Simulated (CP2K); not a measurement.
The C K edge of tert-butanol was computed by TDDFT (CP2K XAS_TDP, aug-cc-pVDZ, TDA) at these levels: PBEh(45%), PBEh(45%) + GW2X and PBEh(60%). The first three lines of C1 (bonded to C and 3 H) with a strength over 0.0015, energy in eV and strength:

```csv
run,first,second,third
1,289.71 (0.007),290.46 (0.019),290.68 (0.017)
2,288.20 (0.013),288.82 (0.034),289.05 (0.033)
3,283.44 (0.008),284.20 (0.019),284.42 (0.017)
```

Which run is which?

Run 1: PBEh(45%) + GW2X (45 % exact exchange). Run 2: PBEh(60%) (60 % exact exchange). Run 3: PBEh(45%) (45 % exact exchange). Self-interaction lifts the core level, so the uncorrected lines rise with the share of exact exchange. The GW2X run keeps the spacings of its parent: 0.75 eV between the first two lines in run 1, 0.76 eV in run 3. Its shift is +6.27 eV, since the Kohn–Sham level at this share of exchange lies that far above the quasiparticle level.

Measured cost of the runs behind these results (CP2K, core-level spectrum, C4H10O, 15 atoms, basis aug-cc-pVDZ), all on 2 threads of Intel Xeon Platinum 8375C at 2.90GHz (Ice Lake), shared host:

| level | runs | wall time |
| --- | --- | --- |
| PBEh(45%), all-electron | 2 | 53 s to 2.1 min each |
| PBEh(60%), all-electron | 1 | 1.9 min |

[Banner, clock and machine lines of the logs are left out without a mark of their own.]

[Logs are printed without paths, hosts, clocks, repeated set-up lines and the standing remarks that a program may print on its own settings, such as how far it seeks lower states.]

[Hosts, paths, dates, database ids (printed as entryN), source tags and the programs' standing remarks are cut or masked in the printed files.]
